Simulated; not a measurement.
# Scatterers in a linear Au chain, part 2 of 5

Wanted: T(E), conductance and thermopower of the chain with each of a few defects.

DFT RPBE, plane waves, PAW; relaxation of a chain's period (the session's first sound run).

So far. Step 2 (The relaxed wire): The cell's length comes to 2.621 Å with no moment.

### Step 3. The wire at its relaxed period

This step: DFT RPBE, plane waves, PAW; channels and complex bands of a perfect chain.

At the relaxed period the Bloch states of the perfect chain are found at each energy: those that move forward count the open channels, and those that decay describe how a disturbance dies away inside the wire itself. An energy step of 0.035 eV is under the 0.039 eV that the program asks for its thermal average at 300 K.

File input.yaml:

```yaml
crystal:
  lattice:
    - [7.5, 0.0, 0.0]
    - [0.0, 7.5, 0.0]
    - [0.0, 0.0, 2.6207012029]
  atoms:
    - { symbol: Au, position: [0.5, 0.5, 0.0] }
kpoints:
  mp_grid: { grid: [1, 1, 31] }
scf:
  occupations: { method: fermi_dirac, width: 0.05 }
hamiltonian:
  xc: rpbe
output:
  transmission:
    e_range: [-2, 2]
    de: 0.035
    kmesh: [1, 1]
    reduced_basis: true
    leads: [[0, 0]]
```

The run is started by

```console
$ dft run input.yaml --threads 4 --pin off --max-ram 8192MiB --backend cpu --events-out ev --progress --plain --runs-dir out
```

Numbers of over 12 decimals in the logs are rounded to 6 here.

The log of the run:

```text
[...]
Crystal: 1 atoms, lattice volume = 147.414 Å³
Basis set: ecut = 420 eV, 2913 PW (Γ)
Bands: 14, of which v1, the nominal top of the filled ones, is band 10 counted from 1 (9 counted from 0)
Symmetry: 16 space group operations
[...]
k-points: 16 of 31
[...]
SCF iter   1: F=—  HF=-13162.374333 eV  |F-HF|=—  |Δ(HF+E_count)|=         —  Δρ=5.34e-3  dr2=4.96e-2  ethr=1.77e-3  ⟨swp⟩=5.8  Hψ=1228  notcnv=0
[...]
SCF iter   6: F=-13162.367408 eV  HF=-13162.367408 eV  |F-HF|=1.49e-8  |Δ(HF+E_count)|=   8.70e-8  Δρ=3.40e-6  dr2=1.61e-8  ethr=5.26e-10  ⟨swp⟩=5.9  Hψ=847  notcnv=0
SCF 1 converged in 6 iterations: F = -13162.367408 eV  dr2 = 1.61e-8
[...]
transmission: 4 of 24 steps passed
transmission: 8 of 24 steps passed
[...]
transmission: 24 of 24 steps passed
SCF converged after 6 iterations
Free energy (F): -13162.367408 eV
[...]
Internal energy: -13162.353223 eV  (E = F + TS)
E sigma→0 (E₀):  -13162.360315 eV
Entropy (-TS):   -0.014185 eV (-14.185 meV/atom)
Fermi energy:    -3.413339 eV
[...]
--- Band table (eV; the first three rows and the last of 16) ---
  k-point 0: bands = [... 6 lower, -4.7637, -4.3827, -3.4710, -3.4710, 0.9548, 0.9548, 2.2360, 3.6074]
  k-point 1: bands = [... 6 lower, -4.7588, -4.3697, -3.5123, -3.5123, 0.9995, 0.9995, 2.2576, 3.6291]
  k-point 2: bands = [... 6 lower, -4.7442, -4.3308, -3.6306, -3.6306, 1.1288, 1.1288, 2.3227, 3.6942]
  k-point 15: bands = [... 6 lower, -4.2596, -4.2587, -3.5861, 1.2385, 3.0740, 6.1776, 6.1776, 7.2733]
--- Transmission ---
  basis      : 497 plane waves across, 4 finite elements along
  points     : 1, standing for a mesh of 1 x 1
  filling    : by the input's occupations and mesh, since the crystals that have channels conduct as metals do. If one of these is a semiconductor, that mesh has misplaced its level
  energies   : 115 from -2.000000 to 1.990000 eV about the Fermi level, 0.035000 eV apart; the leads are filled to 0.000000 eV, and channels, transmission and decay are at -0.005000 eV
  crystal 0  : Au1, at the sites [0, 0], period 2.6207 Å: whole cells are its period
    offset         : up to 0.0000 Å between an atom of the period and one for which it stands
    filled         : 29.7 meV over the level at which it is neutral
    channels       : 1.000000e0 a spin
    conductance    : 1.6455e14 S/m² at 300 K; may be off by some 0.1 % by where its bands' edges are placed, 26.3 % from the distance to neutral
```

Wall time 15 s (4 threads of Intel Xeon Platinum 8259CL at 2.50GHz (Skylake/Cascade Lake), shared host); peak memory 0.53 GiB.

Reading the cycles: dr2 is the Hartree energy of the density residual (eV), the measure of convergence; HF is the Harris–Foulkes estimate of the energy, which meets the free energy F at convergence.

This step gave:

- energy at zero smearing: -13162.3603 eV
- channels at the energy nearest the Fermi level, one spin: 1
- conductance of the lead as this run defines it: 1.195 G₀
- band gap: 0 eV

Open channels of the lead, one spin against energy, zero at the Fermi level:

| energy (eV) | open channels of the lead, one spin |
| --- | --- |
| -2.000 | 3 |
| -1.790 | 3 |
| -1.615 | 3 |
| -1.405 | 3 |
| -1.195 | 5 |
| -0.985 | 5 |
| -0.810 | 4 |
| -0.600 | 4 |
| -0.390 | 4 |
| -0.215 | 4 |
| -0.005 | 1 |
| 0.205 | 1 |
| 0.415 | 1 |
| 0.590 | 1 |
| 0.800 | 1 |
| 1.010 | 1 |
| 1.185 | 1 |
| 1.395 | 1 |
| 1.605 | 1 |
| 1.815 | 1 |

The slowest values at each energy, most degenerate partners merged, listed up to 1.5 1/Å. Table of Im kz of the slowest decaying states by energy, zero at the Fermi level:

| energy (eV) | decay 1 (Å⁻¹) | decay 2 (Å⁻¹) | decay 3 (Å⁻¹) | decay 4 (Å⁻¹) |
| --- | --- | --- | --- | --- |
| -2.0000 | 0.669 | 0.771 | 0.776 | 1.45 |
| -1.7550 | 0.589 | 0.633 | 0.638 | 1.43 |
| -1.5100 | 0.415 | 0.421 | 0.492 | 1.40 |
| -1.2650 | 0.367 | 1.38 | 1.43 | - |
| -0.9850 | 0.0848 | 1.35 | 1.40 | 1.49 |
| -0.7400 | 0.325 | 0.326 | 1.33 | 1.38 |
| -0.4950 | 0.555 | 0.556 | 1.30 | 1.36 |
| -0.2500 | 0.684 | 0.685 | 1.28 | 1.33 |
| -0.0050 | 0.0862 | 0.208 | 0.775 | 0.775 |
| 0.2400 | 0.197 | 0.331 | 0.844 | 0.844 |
| 0.4850 | 0.257 | 0.417 | 0.899 | 0.900 |
| 0.7650 | 0.302 | 0.492 | 0.951 | 0.951 |
| 1.0100 | 0.331 | 0.544 | 0.989 | 0.989 |
| 1.2550 | 0.352 | 0.588 | 1.02 | 1.02 |
| 1.5000 | 0.367 | 0.625 | 1.05 | 1.05 |
| 1.7450 | 0.377 | 0.656 | 1.04 | 1.07 |

By hand: the program gives 1.6455 × 10^14 S/m² over the cell's cross-section of 56.25 Å² = 5.625 × 10^-19 m², so one cell conducts 9.256 × 10^-5 S. Divided by G0 = 2e²/h = 7.748 × 10^-5 S this is 1.19 G0, a resistance of 10.8 kΩ.

At the computed energy nearest the Fermi level there are 1 channel a spin, and the thermal average gives 1.19 G₀.

### Step 4. Relaxing the junction, 13 atoms, spin collinear, defect one Au replaced by Cr

This step: DFT RPBE, plane waves, PAW; relaxation of a junction in a chain, ends held.

System of this step: linear Au chain, one Au replaced by Cr. The cell holds 13 atoms: 12 Au and 1 Cr. Cell: a = 7.500 Å, b = 7.500 Å, c = 34.123 Å, α = 90.0°, β = 90.0°, γ = 90.0°. Regions: held atoms, 7 atoms (7 Au); free atoms, 6 atoms (5 Au and 1 Cr). Vacuum lies along a and b. The structure's axis is c.

6 atoms at the defect are free to relax, while 7 stay where the perfect chain has them, so that the ends still repeat as a lead.

File input.yaml:

```yaml
crystal:
  lattice:
    - [7.5, 0.0, 0.0]
    - [0.0, 7.5, 0.0]
    - [0.0, 0.0, 34.1231156374]
  atoms:
    - { symbol: Au, position: [0.5, 0.5, 0.0] }
    - { symbol: Au, position: [0.5, 0.5, 0.076801346] }
    - { symbol: Au, position: [0.5, 0.5, 0.153602692] }
    - { symbol: Au, position: [0.5, 0.5, 0.230404037] }
    - { symbol: Au, position: [0.5, 0.5, 0.307205383] }
    - { symbol: Au, position: [0.5, 0.5, 0.384006729] }
    - { symbol: Cr, position: [0.5, 0.5, 0.461599327], spin: 5.0 }
    - { symbol: Au, position: [0.5, 0.5, 0.539191925] }
    - { symbol: Au, position: [0.5, 0.5, 0.615993271] }
    - { symbol: Au, position: [0.5, 0.5, 0.692794617] }
    - { symbol: Au, position: [0.5, 0.5, 0.769595963] }
    - { symbol: Au, position: [0.5, 0.5, 0.846397308] }
    - { symbol: Au, position: [0.5, 0.5, 0.923198654] }
magnetization:
  spin_polarized: true
kpoints:
  mp_grid: { grid: [1, 1, 2] }
scf:
  occupations: { method: fermi_dirac, width: 0.05 }
hamiltonian:
  xc: rpbe
relax:
  constraints: [{ sites: [0, 1, 2, 3, 10, 11, 12] }]
  f_tol: 0.03
  max_steps: 40
```

The log of the run:

```text
Warning: crystal.symmetry: narrowed to the stabiliser of the relax constraints — unitary ops 16 → 8; lowered at sites 3, 9 (the operations that carried what is held of a site onto what its image site leaves free; the constrained walk keeps no symmetry that its constraints do not admit)
[...]
Crystal: 13 atoms, lattice volume = 1919.425 Å³
Basis set: ecut = 420 eV, 37563 PW (Γ), exchange–correlation on 108×108×480 points (8 copies of the dense FFT grid, shifted against one another)
Bands: 149, of which v1, the nominal top of the filled ones, is band 121 counted from 1 (120 counted from 0)
Symmetry: 8 space group operations
k-points: 2
[...]
Starting moments: Σ|m| = 5 μB on 1 of 13 sites
[...]
SCF iter   1: F=—  HF=-161329.618213 eV  |F-HF|=—  |Δ(HF+E_count)|=         —  Δρ=1.08e-2 (↑1.08e-2 ↓5.97e-3)  dr2=1.07e1  dr2_m=3.27e-1  M=3.715 μB ∫|m|=4.875 μB  β_m=0.30  ethr=3.10e-3  ⟨swp⟩=9.0  Hψ=2482  notcnv=0
[...]
SCF iter  13: F=-161328.910555 eV  HF=-161328.910557 eV  |F-HF|=1.94e-6  |Δ(HF+E_count)|=   4.26e-7  Δρ=5.69e-6 (↑5.69e-6 ↓2.07e-6)  dr2=2.02e-6  dr2_m=1.41e-7  M=4.388 μB ∫|m|=5.317 μB  ethr=1.48e-9  ⟨swp⟩=1.0  Hψ=1489  notcnv=0
SCF 1 converged in 13 iterations: F = -161328.910555 eV  dr2 = 2.02e-6
[...]
relax step   1: F+E_penalty+E_count = -161328.91055501 eV  Δ(F+E_penalty+E_count) = +0.000e0 eV  max|allowed force component| = 7.305e-1 eV/Å  Δτ_max = 0.0000 Å  (13 SCF iters, dr2 threshold 2.25e-5 eV, accepted)
[...]
Starting moments: Σ|m| = 5 μB on 1 of 13 sites; this step starts from the density that it was given
[...]
SCF iter   9: F=-161328.995161 eV  HF=-161328.995165 eV  |F-HF|=3.89e-6  |Δ(HF+E_count)|=   8.72e-8  Δρ=7.04e-6 (↑5.67e-6 ↓7.04e-6)  dr2=5.15e-6  dr2_m=3.03e-7  M=4.282 μB ∫|m|=5.065 μB  ethr=7.16e-9  ⟨swp⟩=1.8  Hψ=1569  notcnv=0
SCF 2 converged in 9 iterations: F = -161328.995161 eV  dr2 = 5.15e-6
relax step   2: F+E_penalty+E_count = -161328.99516065 eV  Δ(F+E_penalty+E_count) = -8.461e-2 eV  max|allowed force component| = 3.706e-2 eV/Å  Δτ_max = 0.1520 Å  (9 SCF iters, dr2 threshold 3.34e-5 eV, accepted)
SCF iter   1: F=—  HF=-161328.996962 eV  |F-HF|=—  |Δ(HF+E_count)|=         —  Δρ=1.34e-4 (↑1.34e-4 ↓1.01e-4)  dr2=1.06e-3  dr2_m=1.10e-4  M=4.289 μB ∫|m|=5.075 μB  β_m=0.65  ethr=4.37e-6  ⟨swp⟩=3.0  Hψ=1090  notcnv=0  defer=72
[...]
SCF iter  11: F=-161328.995493 eV  HF=-161328.995493 eV  |F-HF|=7.39e-9  |Δ(HF+E_count)|=   3.67e-9  Δρ=3.61e-7 (↑3.61e-7 ↓1.30e-7)  dr2=8.25e-9  dr2_m=6.28e-10  M=4.283 μB ∫|m|=5.079 μB  ethr=2.69e-11  ⟨swp⟩=2.0  Hψ=1478  notcnv=0
SCF 3 converged in 11 iterations: F = -161328.995493 eV  dr2 = 8.25e-9
relax step   3: F+E_penalty+E_count = -161328.99549258 eV  Δ(F+E_penalty+E_count) = -3.319e-4 eV  max|allowed force component| = 1.156e-2 eV/Å  Δτ_max = 0.0082 Å  (11 SCF iters, accepted)
SCF converged after 11 iterations
Magnetization: 4.2834 μB (123.1417 up, 118.8583 down)
Absolute magnetization: 5.0882 μB (∫|ρ↑−ρ↓|, with the PAW one-centre terms)
[...]
Per-site moments (μB) at R_I (Å): [(-0.00888224, 1.081039), (-0.017878, 1.081039), (-0.013097, 1.081039), (-0.040134, 1.081039), (-0.025271, 1.088125), (-0.036905, 1.043651), (3.719141, 1.043406), (-0.036941, 1.043406), (-0.024891, 1.086979), (-0.037586, 1.086979), (-0.00920423, 1.081039), (-0.015925, 1.081039), (-0.00814732, 1.081039)]
Free energy (F): -161328.995493 eV
[...]
Internal energy: -161328.816569 eV  (E = F + TS)
E sigma→0 (E₀):  -161328.906031 eV
Entropy (-TS):   -0.178924 eV (-13.763 meV/atom)
Fermi energy:    -3.241277 eV
[...]
--- Forces (eV/Å), atoms counted from 1 ---
  atom   1  Au     0.00000000     0.00000000    -0.08977224
  atom   2  Au     0.00000000     0.00000000     0.08415263
  atom   3  Au    -0.00000000     0.00000000    -0.11520000
  atom   4  Au     0.00000000     0.00000000     0.29048015
  atom   5  Au    -0.00000000     0.00000000     0.01052131
  atom   6  Au    -0.00000000     0.00000000    -0.00043446
  atom   7  Cr    -0.00000000     0.00000000     0.00017213
  atom   8  Au     0.00000000     0.00000000     0.00213406
  atom   9  Au     0.00000000     0.00000000    -0.01156293
  atom  10  Au    -0.00000000     0.00000000     0.00741332
  atom  11  Au    -0.00000000     0.00000000    -0.17199500
  atom  12  Au     0.00000000     0.00000000    -0.10146669
  atom  13  Au    -0.00000000     0.00000000     0.09555014
  max |Σ_I F_I| component: 7.59e-6 eV/Å
--- Relaxed structure (3 steps of the walk, 3 accepted, 0 SCFs on fresh bases) ---
  F+E_penalty+E_count = -161328.99549258 eV   max|allowed force component| = 1.156e-2 eV/Å
  atoms:
    - { symbol: Au, position: [0.5, 0.5, 7.692307634882695e-11] }
    - { symbol: Au, position: [0.5, 0.5, 0.076801] }
    - { symbol: Au, position: [0.5, 0.5, 0.153603] }
    - { symbol: Au, position: [0.5, 0.5, 0.230404] }
    - { symbol: Au, position: [0.5, 0.5, 0.307709] }
    - { symbol: Au, position: [0.5, 0.5, 0.386615] }
    - { symbol: Cr, position: [0.5, 0.5, 0.460760] }
    - { symbol: Au, position: [0.5, 0.5, 0.534887] }
    - { symbol: Au, position: [0.5, 0.5, 0.613834] }
    - { symbol: Au, position: [0.5, 0.5, 0.691057] }
    - { symbol: Au, position: [0.5, 0.5, 0.769596] }
    - { symbol: Au, position: [0.5, 0.5, 0.846397] }
    - { symbol: Au, position: [0.5, 0.5, 0.923199] }
```

Run time: 1.8 min. Hardware: 4 threads; peak memory 4.3 GiB.

Step by step:

| step | energy less that of the first step (eV) | largest force component (eV/Å) |
| --- | --- | --- |
| 1 | 0.0000 | 0.7305 |
| 2 | -0.0846 | 0.0371 |
| 3 | -0.0849 | 0.0116 |

The atoms that moved most (Å):

| atom | dx | dy | dz | length |
| --- | --- | --- | --- | --- |
| Au8 | 0.000 | 0.000 | -0.147 | 0.147 |
| Au6 | 0.000 | 0.000 | 0.089 | 0.089 |
| Au9 | 0.000 | 0.000 | -0.074 | 0.074 |
| Au10 | 0.000 | 0.000 | -0.059 | 0.059 |
| Cr7 | 0.000 | 0.000 | -0.029 | 0.029 |
| Au5 | 0.000 | 0.000 | 0.017 | 0.017 |

Final coordinates:

```cif
data_structure
_symmetry_space_group_name_H-M 'P 1'
_symmetry_Int_Tables_number 1
_cell_length_a 7.5000
_cell_length_b 7.5000
_cell_length_c 34.1231
_cell_angle_alpha 90.000
_cell_angle_beta 90.000
_cell_angle_gamma 90.000
_cell_volume 1919.43
loop_
_atom_site_label
_atom_site_type_symbol
_atom_site_fract_x
_atom_site_fract_y
_atom_site_fract_z
_atom_site_occupancy
Au1 Au 0.50000 0.50000 0.00000 1
Au2 Au 0.50000 0.50000 0.07680 1
Au3 Au 0.50000 0.50000 0.15360 1
Au4 Au 0.50000 0.50000 0.23040 1
Au5 Au 0.50000 0.50000 0.30771 1
Au6 Au 0.50000 0.50000 0.38661 1
Cr7 Cr 0.50000 0.50000 0.46076 1
Au8 Au 0.50000 0.50000 0.53489 1
Au9 Au 0.50000 0.50000 0.61383 1
Au10 Au 0.50000 0.50000 0.69106 1
Au11 Au 0.50000 0.50000 0.76960 1
Au12 Au 0.50000 0.50000 0.84640 1
Au13 Au 0.50000 0.50000 0.92320 1
```

Numbers from this step:

* energy at zero smearing: -161328.9060 eV
* total moment: 4.283 μB
* absolute moment: 5.088 μB

Site moment by atom:

| atom | site moment (μB) |
| --- | --- |
| Au1 | -0.01 |
| Au2 | -0.02 |
| Au3 | -0.01 |
| Au4 | -0.04 |
| Au5 | -0.03 |
| Au6 | -0.04 |
| Cr7 | 3.72 |
| Au8 | -0.04 |
| Au9 | -0.02 |
| Au10 | -0.04 |
| Au11 | -0.01 |
| Au12 | -0.02 |
| Au13 | -0.01 |

The largest force component on a free atom ends at 0.012 eV/Å, under the limit of 0.03. Cr ends nearest to Au at 2.53 Å and Au at 2.53 Å; its sphere holds +3.72 μB.

(Part 2 of 5 ends here.)

[Logs are printed without paths, hosts, clocks, repeated set-up lines and the standing remarks that a program may print on its own settings, such as how far it seeks lower states.]

[Hosts, paths, dates, database ids (printed as entryN), source tags and the programs' standing remarks are cut or masked in the printed files.]
